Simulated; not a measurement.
# What other settings do to the phonons of Sn2C (model cell, started as cuprite)

Aim: a phonon run on Sn2C (model cell, started as cuprite) at the usual settings, then tests of other inputs against it.

Main program and level: unnamed code; DFT PBEsol, scalar-relativistic, plane waves, PAW.

The structure was built from a prototype and need not be the compound's stable phase.

## (1) Set-up

The structure is cubic, space group Pn-3m (No. 224). Conventional cell: a = 5.021 Å, b = 5.021 Å, c = 5.021 Å, α = 90.00°, β = 90.00°, γ = 90.00°. Nearest to C lie 4 Sn at 2.17 Å. Nearest to Sn lie 2 C at 2.17 Å. Farther neighbours are not listed.

As a file:

```cif
data_structure
_symmetry_space_group_name_H-M 'P 1'
_symmetry_Int_Tables_number 1
_cell_length_a 5.0213
_cell_length_b 5.0213
_cell_length_c 5.0213
_cell_angle_alpha 90.000
_cell_angle_beta 90.000
_cell_angle_gamma 90.000
_cell_volume 126.60
loop_
_atom_site_label
_atom_site_type_symbol
_atom_site_fract_x
_atom_site_fract_y
_atom_site_fract_z
_atom_site_occupancy
C1 C 0.00000 0.00000 0.00000 1
C2 C 0.50000 0.50000 0.50000 1
Sn3 Sn 0.25000 0.25000 0.25000 1
Sn4 Sn 0.75000 0.75000 0.25000 1
Sn5 Sn 0.75000 0.25000 0.75000 1
Sn6 Sn 0.25000 0.75000 0.75000 1
```

## (2) Zone-centre response

The cell comes from relaxations at this level that are not shown. The zone centre comes first: it holds the modes that light can see, as far as symmetry allows. No field response is asked, since the mesh shows no gap.

Contents of input.yaml:

```yaml
crystal:
  lattice:
    - [5.0213021337, 0.0, 0.0]
    - [0.0, 5.0213021337, 0.0]
    - [0.0, 0.0, 5.0213021337]
  atoms:
    - { symbol: C, position: [0.0, 0.0, 0.0] }
    - { symbol: C, position: [0.5, 0.5, 0.5] }
    - { symbol: Sn, position: [0.25, 0.25, 0.25] }
    - { symbol: Sn, position: [0.75, 0.75, 0.25] }
    - { symbol: Sn, position: [0.75, 0.25, 0.75] }
    - { symbol: Sn, position: [0.25, 0.75, 0.75] }
kpoints:
  mp_grid: { grid: [8, 8, 8] }
hamiltonian:
  xc: pbesol
scf:
  occupations: { method: methfessel_paxton, width: 0.2 }
output:
  eigenvalues: true
phonons:
  method: dfpt
```

On the command line:

```
$ dft run input.yaml --threads 8 --pin off --max-ram 14336MiB --backend cpu --events-out ev --progress --plain --runs-dir out
```

Numbers of over 12 decimals in the logs are rounded to 6 here.

Output:

```text
Engine: dft, aarch64-unknown-linux-gnu
Pseudopotentials: kind: paw
Pseudopotential: C, paw, valence charge 4, recommended cutoff 420 eV (normal), C.paw
Pseudopotential: Sn, paw, valence charge 14, recommended cutoff 420 eV (normal), Sn.paw
Functional definition: PBEsol
  exchange = pbesol_x
  correlation = pbesol_c
Crystal: 6 atoms, lattice volume = 126.604 Å³
Basis set: ecut = 420 eV, 2517 PW (Γ), exchange–correlation on 72×72×72 points (8 copies of the dense FFT grid, shifted against one another)
Bands: 39, of which v1, the nominal top of the filled ones, is band 32 counted from 1 (31 counted from 0)
Symmetry: 48 space group operations
k-points: 150 of 512 (irreducible under 2 space group operations, time reversal used)
Non-local potential: C, projectors of the file, l = 0: 2, l = 1: 2, l = 2: 1
Non-local potential: Sn, projectors of the file, l = 0: 2, l = 1: 2, l = 2: 2, l = 3: 2
PAW form: soft (Blöchl's): semilocal exchange-correlation on the pseudo side does not see the compensation charge
PAW frozen core: C, regenerated for the run's functional, and the local potential with it (the file was generated under x = pbe(κ = 0.804, μ = 0.219515), c = pbe(β = 0.066725))
PAW frozen core: Sn, regenerated for the run's functional, and the local potential with it (the file was generated under x = pbe(κ = 0.804, μ = 0.219515), c = pbe(β = 0.066725))
PAW one-centre angular grid: C, 110 points (default); XC on 64 Gauss nodes
PAW one-centre angular grid: Sn, 590 points (default); XC on 64 Gauss nodes
Initial density: superposition of atomic densities (neutral atoms: chi_scale 0, normalization atom), corrected by the library's trained network
Initial wavefunctions: pseudopotential atomic-orbital guess
Functional: x = pbesol(κ = 0.804, μ = 0.123457), c = pbesol(β = 0.046)
SCF iter   1: F=—  HF=-24285.407730 eV  |F-HF|=—  |Δ(HF+E_count)|=         —  Δρ=1.37e-2  dr2=3.81e-1  ethr=1.77e-3  ⟨swp⟩=7.9  Hψ=25898  notcnv=0
preconditioner: auto → Kerker (q_TF=auto, 2.435 Å⁻¹)  [metal: Δε(μ)=0.008 eV  Ē_g=17.796 eV  σ=0.200 eV  W_gap=0.03  n_scr=26 (ndim 8)  ℏωp=26.4 eV  f_vac=0.000  D(μ)=3.84/eV (n_scr^D=26)]
SCF iter   2: F=—  HF=-24285.338193 eV  |F-HF|=—  |Δ(HF+E_count)|=   6.95e-2  S|Δr|=    0.00e0  Δρ=6.18e-3  dr2=8.67e-2  ethr=5.95e-4  ⟨swp⟩=1.2  Hψ=7101  notcnv=0  defer=10
SCF iter   3: F=—  HF=-24285.319691 eV  |F-HF|=—  |Δ(HF+E_count)|=   1.85e-2  S|Δr|=    0.00e0  Δρ=1.10e-3  dr2=1.51e-3  ethr=1.35e-4  ⟨swp⟩=2.0  Hψ=7295  notcnv=0  defer=10
SCF iter   4: F=—  HF=-24285.319563 eV  |F-HF|=—  |Δ(HF+E_count)|=   1.29e-4  S|Δr|=    0.00e0  Δρ=2.17e-4  dr2=5.66e-5  ethr=2.36e-6  ⟨swp⟩=2.0  Hψ=7455  notcnv=0  defer=10
SCF iter   5: F=—  HF=-24285.319560 eV  |F-HF|=—  |Δ(HF+E_count)|=   2.33e-6  S|Δr|=    0.00e0  Δρ=6.26e-5  dr2=5.40e-6  ethr=8.85e-8  ⟨swp⟩=2.2  Hψ=10463  notcnv=0  defer=10
SCF iter   6: F=—  HF=-24285.319558 eV  |F-HF|=—  |Δ(HF+E_count)|=   2.15e-6  S|Δr|=    0.00e0  Δρ=1.88e-5  dr2=6.17e-7  ethr=8.43e-9  ⟨swp⟩=2.0  Hψ=10528  notcnv=0  defer=32
SCF iter   7: F=—  HF=-24285.319558 eV  |F-HF|=—  |Δ(HF+E_count)|=   1.97e-7  S|Δr|=    0.00e0  Δρ=3.87e-6  dr2=2.32e-8  ethr=9.63e-10  ⟨swp⟩=2.3  Hψ=10413  notcnv=0  defer=32
SCF iter   8: F=—  HF=-24285.319558 eV  |F-HF|=—  |Δ(HF+E_count)|=   4.31e-9  S|Δr|=    0.00e0  Δρ=8.12e-7  dr2=1.22e-9  ethr=3.63e-11  ⟨swp⟩=2.6  Hψ=9351  notcnv=0  defer=32
SCF iter   9: F=—  HF=-24285.319558 eV  |F-HF|=—  |Δ(HF+E_count)|=  4.73e-11  S|Δr|=    0.00e0  Δρ=2.25e-7  dr2=7.77e-11  ethr=1.91e-12  ⟨swp⟩=1.8  Hψ=6616  notcnv=0  defer=32
SCF iter  10: F=-24285.319558 eV  HF=-24285.319558 eV  |F-HF|=1.46e-11  |Δ(HF+E_count)|=  4.37e-11  S|Δr|=    0.00e0  Δρ=3.59e-8  dr2=1.46e-12  ethr=1.00e-12  ⟨swp⟩=11.3  Hψ=28064  notcnv=0
SCF 1 converged in 10 iterations: F = -24285.319558 eV  dr2 = 1.46e-12
  greatest PAW one-centre occupation: 0.992 electrons in one spin orbital (limit 2), on the Sn atom at site 5 (counted from 0), in its partial waves of l = 2
DFPT response loops at Γ: preconditioner auto → Kerker (q_TF=auto, 2.435 Å⁻¹) (partly filled bands, converged f_vac=0.000); β = 1.00, the filter's whole step (`scf.mixing.beta` (0.50) is not read by the response loops under this deck's `scf.mixing.preconditioner`; to damp them name `kerker` or `kerker_dos`, under which they read `scf.mixing.beta`, and type it under 1.00, their step now; both keys bind the ground state too); Broyden in place of MSR1
SCF converged after 10 iterations
Stability not checked: this state was not tested for a lower state beside it, because cold or Methfessel-Paxton smearing, or corrected tetrahedra, fill the levels in a way that the test cannot read (fill_not_monotonic; see scf.lower_state_search)
Free energy (F): -24285.319558 eV
Harris-Foulkes:  -24285.319558 eV  (|F-HF|=1.46e-11)
Internal energy: -24285.310566 eV  (E = F + TS)
E sigma→0 (E₀):  -24285.317310 eV
Entropy (-TS):   -0.008992 eV (-1.499 meV/atom)
Fermi energy:    10.063991 eV
Step filling:    the computed levels leave a gap of 0.0000 eV = 0.0 smearing widths at the electron count; against every level under it full and every level over it empty, smearing changes F+E_penalty+E_count by -7.554 meV and its σ→0 estimate by -5.306 meV
--- Per-component energies (eV) ---
  E_band       = -346.265166
  E_kinetic    = 916.861366
  E_local      = -3736.029832  (includes V_loc(G=0)·N_el)
  E_nonlocal   = -64.261895
  E_hartree    = 2239.342464
  E_xc         = -1607.644849
  E_vxc        = -500.688789  (∫ρ·V_xc dr)
  E_paw        = -16456.170256  (= ΣΔE_a)
  E_vpaw       = -1440.830928  (= ΣTr[D̂ρ^β])
  E_aug_tail   = 0.000007  (compensation charges beyond the density's cutoff)
  E_ewald      = -5578.589130
  E_core_change = 1.181560  (= ΣΔE_core)
  E_smearing   = -0.008992  (= −TS)
  E_closure    = -0.000000  (closes the sum)
  Σ components = -24285.319558   (vs F -24285.319558, Δ=0.00e0)
--- Band table (eV; the first three rows and the last of 150) ---
  k-point 0: bands = [... 28 lower, 6.0869, 6.8092, 6.8092, 11.7989, 11.7989, 11.7989, 12.1481, 12.1481, ... 3 higher]
  k-point 1: bands = [... 28 lower, 6.9147, 7.0208, 7.2341, 11.2818, 11.2818, 11.2874, 12.0022, 12.5010, ... 3 higher]
  k-point 2: bands = [... 28 lower, 7.2285, 7.9962, 8.2670, 10.3065, 10.8279, 10.8279, 11.5667, 12.3184, ... 3 higher]
  k-point 149: bands = [... 28 lower, 9.6042, 9.6042, 9.6042, 10.1781, 11.2975, 11.2975, 11.2975, 14.1122, ... 3 higher]
--- Phonons (Γ-DFPT): 2 representative perturbations + reference, on 150 of 512 k-points (Σ response iterations 6) ---
  k mesh reduced under 2 symmetry operations, with k and −k counted as one. Each operation leaves every solved perturbation unchanged. A smaller set is not used because it would not reduce the number of displacements times k-points to solve
  ASR residual: 3.755e-6 → 0.000e0 eV/Å²; symmetrization residual: 1.430e-6 eV/Å²
  ASR residual per site (eV/Å²): 1.94e-6 1.94e-6 3.76e-6 3.76e-6 3.76e-6 3.76e-6
  Γ frequencies (cm⁻¹): -92.19 -92.19 -92.19 -77.79 -77.79 0.00 0.00 0.00 20.73 20.73 20.73 219.74 361.87 361.87 361.87 501.71 501.71 501.71
  non-analytic LO–TO correction: not included (Born effective charges unavailable; polar crystals: no LO–TO splitting at Γ)
```

Run time: 28 s. Hardware: 8 threads of Arm Neoverse V2, shared host; peak memory 2.8 GiB; 3.5 min of CPU time.

This step gave:

```yaml
volume_per_atom: 21.10 Å³
gap_on_the_k_mesh: 0 eV
sum_rule_residual_before_enforcement: 3.76e-6 eV/Å²
point_group: m-3m
highest_optical_mode_at_the_zone_centre_no_lo_to_term: 501.7 cm⁻¹
lowest_optical_zone_centre_mode: -92.19 cm⁻¹
```

Patterns of degenerate modes are one choice out of their space. Modes at Γ, with each element's share of the kinetic energy (negative means imaginary):

```csv
mode,frequency (cm⁻¹),symmetry,C %,Sn %
1,-92.2,T2u,0,100
2,-92.2,T2u,0,100
3,-92.2,T2u,0,100
4,-77.8,Eu,0,100
5,-77.8,Eu,0,100
6,0.0,acoustic,5,95
7,0.0,acoustic,5,95
8,0.0,acoustic,5,95
9,20.7,T1u,12,88
10,20.7,T1u,12,88
11,20.7,T1u,12,88
12,219.7,A2u,0,100
13,361.9,T2g,100,0
14,361.9,T2g,100,0
15,361.9,T2g,100,0
16,501.7,T1u,84,16
17,501.7,T1u,84,16
18,501.7,T1u,84,16
```

Displacements in mode 3 (-92.2 cm⁻¹), the largest set to 1:
```
C1   0.00  0.00  0.00
C2   0.00  0.00  0.00
Sn3 -0.08 -0.21  0.28
Sn4  0.72 -1.00 -0.28
Sn5 -0.72  0.21  0.92
Sn6  0.08  1.00 -0.92
```

Displacements in mode 15 (361.9 cm⁻¹), the largest set to 1:
```
C1   0.01  0.06 -1.00
C2  -0.01 -0.06  1.00
Sn3  0.00  0.00  0.00
Sn4  0.00  0.00  0.00
Sn5  0.00  0.00  0.00
Sn6  0.00  0.00  0.00
```

Before it was imposed, the acoustic sum rule was missed by 3.8e-6 eV/Å². Small misses are needed for a sound result but don't prove that mesh and cutoff are converged. The lowest optical mode is imaginary, 92.2i cm⁻¹, so the energy falls along it.

## (3) The dispersion

Stability and thermal properties need the whole zone. Linear response on a 2×2×2 q mesh gives force constants as far as a supercell of that size would.

Changes to input.yaml since step 2:

```diff
@@ -22 +22,8 @@
   method: dfpt
+  qmesh: [2, 2, 2]
+  temperatures: { t_max: 1000, t_step: 50 }
+  qpath:
+    path:
+      - [[0.0, 0.0, 0.0], [0.0, 0.5, 0.0], [0.5, 0.5, 0.0], [0.0, 0.0, 0.0], [0.5, 0.5, 0.5], [0.0, 0.5, 0.0]]
+      - [[0.5, 0.5, 0.5], [0.5, 0.5, 0.0]]
+    npoints: 10
```

Output:

```text
Warning: phonons: the dynamical matrix that this run interpolates holds no multipole term above the dipole-dipole one, and a site of this crystal is no centre of inversion, so its interpolated transverse optical and acoustic branches and sound speeds can stay off near Gamma, and the density of states and the thermodynamics with them. What a run solves at a wave vector of phonons.qpoints, Gamma apart, where the deck admits one, is free of this, and under fd what a larger phonons.supercell samples
[...]
Crystal: 6 atoms, lattice volume = 126.604 Å³
Basis set: ecut = 420 eV, 2517 PW (Γ), exchange–correlation on 72×72×72 points (8 copies of the dense FFT grid, shifted against one another)
Bands: 39, of which v1, the nominal top of the filled ones, is band 32 counted from 1 (31 counted from 0)
Symmetry: 48 space group operations
k-points: 35 of 512
[...]
SCF iter   1: F=—  HF=-24285.407835 eV  |F-HF|=—  |Δ(HF+E_count)|=         —  Δρ=1.37e-2  dr2=3.81e-1  ethr=1.77e-3  ⟨swp⟩=7.8  Hψ=5931  notcnv=0
[...]
SCF iter  10: F=-24285.319558 eV  HF=-24285.319558 eV  |F-HF|=2.91e-11  |Δ(HF+E_count)|=  1.46e-11  S|Δr|=    0.00e0  Δρ=3.58e-8  dr2=1.43e-12  ethr=1.00e-12  ⟨swp⟩=11.4  Hψ=6574  notcnv=0
SCF 1 converged in 10 iterations: F = -24285.319558 eV  dr2 = 1.43e-12
[...]
iter 1 solved again at ethr=2.28e-7 eV; its pass at ethr=3.10e-3 eV (dr2=1.46e-4 eV) is discarded
SCF iter   1: F=—  HF=-24285.319558 eV  |F-HF|=—  |Δ(HF+E_count)|=         —  Δρ=6.12e-7  dr2=3.66e-10  ethr=2.28e-7  ⟨swp⟩=3.3  Hψ=9338  notcnv=0
eigensolver tolerance schedule: the retry pair's looser diagonalisation over-reported the residual by 398455.61 of it (diagonalisation noise at an unbounded share of the residual, at the tolerance the schedule requests for it); recorded, not acted on — ethr = c·dr2/N_el stays at c = 1.0e-1
[...]
SCF iter   2: F=—  HF=-24285.319558 eV  |F-HF|=—  |Δ(HF+E_count)|=   3.08e-7  S|Δr|=    0.00e0  Δρ=3.24e-7  dr2=9.77e-11  ethr=1.00e-12  ⟨swp⟩=4.5  Hψ=4030  notcnv=0
[...]
SCF iter   5: F=-24285.319558 eV  HF=-24285.319558 eV  |F-HF|=1.46e-11  |Δ(HF+E_count)|=  7.28e-12  S|Δr|=    0.00e0  Δρ=5.92e-8  dr2=3.58e-12  ethr=1.00e-12  ⟨swp⟩=4.9  Hψ=3525  notcnv=0
SCF 2 converged in 5 iterations: F = -24285.319558 eV  dr2 = 3.58e-12
[...]
phonons: the bands overlap, so this run is a metal and interpolates without the dipole-dipole term. If the crystal is really an insulator or semiconductor, its LO-TO splitting is missing
NSCF: frozen V_eff on 35 k-points
[...]
DFPT response loops at q = (0, 0, 0) (fractional): preconditioner auto → Kerker (q_TF=auto, 2.435 Å⁻¹) (partly filled bands, converged f_vac=0.000); β = 1.00, the filter's whole step (`scf.mixing.beta` (0.50) is not read by the response loops under this deck's `scf.mixing.preconditioner`; to damp them name `kerker` or `kerker_dos`, under which they read `scf.mixing.beta`, and type it under 1.00, their step now; both keys bind the ground state too); Broyden in place of MSR1
[...]
SCF converged after 10 iterations
[...]
Free energy (F): -24285.319558 eV
[...]
Internal energy: -24285.310566 eV  (E = F + TS)
E sigma→0 (E₀):  -24285.317310 eV
Entropy (-TS):   -0.008992 eV (-1.499 meV/atom)
Fermi energy:    10.063991 eV
[...]
--- Band table (eV; the first three rows and the last of 35) ---
  k-point 0: bands = [... 28 lower, 6.0869, 6.8092, 6.8092, 11.7989, 11.7989, 11.7989, 12.1481, 12.1481, ... 3 higher]
  k-point 1: bands = [... 28 lower, 6.9147, 7.0208, 7.2341, 11.2818, 11.2818, 11.2874, 12.0022, 12.5010, ... 3 higher]
  k-point 2: bands = [... 28 lower, 7.2285, 7.9962, 8.2670, 10.3065, 10.8279, 10.8279, 11.5667, 12.3184, ... 3 higher]
  k-point 34: bands = [... 28 lower, 9.6042, 9.6042, 9.6042, 10.1781, 11.2975, 11.2975, 11.2975, 14.1122, ... 3 higher]
--- Phonons (Γ-DFPT): 2 representative perturbations + reference (Σ response iterations 6) ---
  ASR residual: 3.875e-6 → 0.000e0 eV/Å²; symmetrization residual: 4.923e-7 eV/Å²
  ASR residual per site (eV/Å²): 3.88e-6 3.88e-6 3.72e-6 3.72e-6 3.72e-6 3.72e-6
[...]
--- Phonons (arbitrary-q DFPT): 4 irreducible q on the 2×2×2 mesh ---
  q = [0.0000, 0.0000, 0.0000] (star 1, of the zone-centre solve; hermiticity 1.31e-7, symmetrization 1.62e-12): -92.19 -92.19 -92.19 -77.79 -77.79 -0.00 -0.00 0.00 20.73 20.73 20.73 219.74 361.87 361.87 361.87 501.71 501.71 501.71
  q = [0.0000, 0.0000, -0.5000] (star 3, 4 solved perturbations in 610 linear systems a pass and spin channel, the states on 260 of 512 k-point pairs; hermiticity 1.53e-7, symmetrization 1.18e-12): -92.74 -92.74 -74.21 -74.21 -73.91 -73.91 -31.67 -31.67 65.15 65.15 153.56 153.56 330.62 330.62 427.98 427.98 531.58 531.58
[...]
sum rule: each row above includes the acoustic sum rule's correction from the zone centre's row sums; it moved no ω² by more than (0.30 cm⁻¹)²
  mesh force constants: q→R imaginary residual 3.46e-17; ASR residual 3.875e-6 → 0.000e0 eV/Å²; symmetrization residual 6.217e-15 eV/Å²
  interpolated dispersion: 62 rows × 18 modes
  density of states and harmonic sums: on the 12×12×12 q-mesh, interpolated from the force constants of a 2×2×2 supercell (no non-analytic term)
  largest difference from the sums on the solved wave vectors: F 3.30e-2 eV, S 3.44e-5 and C_V 8.36e-6 eV/K
  zero-point energy: 0.180098 eV/cell   skipped modes (ω ≤ 0): 669, of them read as no rigid motion or as one in doubt: 666 (7.984e0 modes/cell left out, lowest -184.27 cm⁻¹)   left out of the sums: 4.44e-1 of the cell's modes: C_V's classical limit lies that fraction below 3 k_B per atom; for a crystal, a wire or a layer, F and S can be off by more, and a phonons.interpolated_qmesh denser along its periods is the remedy for the sampling
```

Elapsed: 2.1 min, on 8 threads; peak memory 3.4 GiB; 16 min of CPU time.

This step gave:

```yaml
sum_rule_residual_before_enforcement: 3.88e-6 eV/Å²
lowest_frequency_on_the_path: -184.3 cm⁻¹
highest_frequency_on_the_path_or_at_a_solved_wavevector: 535.2 cm⁻¹
lowest_mode_on_the_q_mesh_acoustic_modes_at_gamma_apart: -184.3 cm⁻¹
```

Frequencies (cm⁻¹) solved at each irreducible wavevector; negative means imaginary. Frequencies by wavevector, by row:

```csv
q in reciprocal lattice units,star,mode 1,mode 2,mode 3,mode 4,mode 16,mode 17,mode 18
0 0 0,1,-92.2,-92.2,-92.2,-77.8,501.7,501.7,501.7
0 0 -0.5,3,-92.7,-92.7,-74.2,-74.2,428,531.6,531.6
0 -0.5 -0.5,3,-184.3,-184.3,-81.5,-81.5,441,512.2,512.2
-0.5 -0.5 -0.5,1,-137.9,-137.9,-137.9,-81.8,496.2,496.2,496.2
```

Symmetry leaves 4 wavevectors to solve. The lowest mode among them, the acoustic zeros apart, lies at q = (0, -0.5, -0.5) and is imaginary, 184.3i cm⁻¹, so the energy falls along it.

(Continued in part 2 of 2.)

[Logs are printed without paths, hosts, clocks, repeated set-up lines and the standing remarks that a program may print on its own settings, such as how far it seeks lower states.]

[Hosts, paths, dates, database ids (printed as entryN), source tags and the programs' standing remarks are cut or masked in the printed files.]
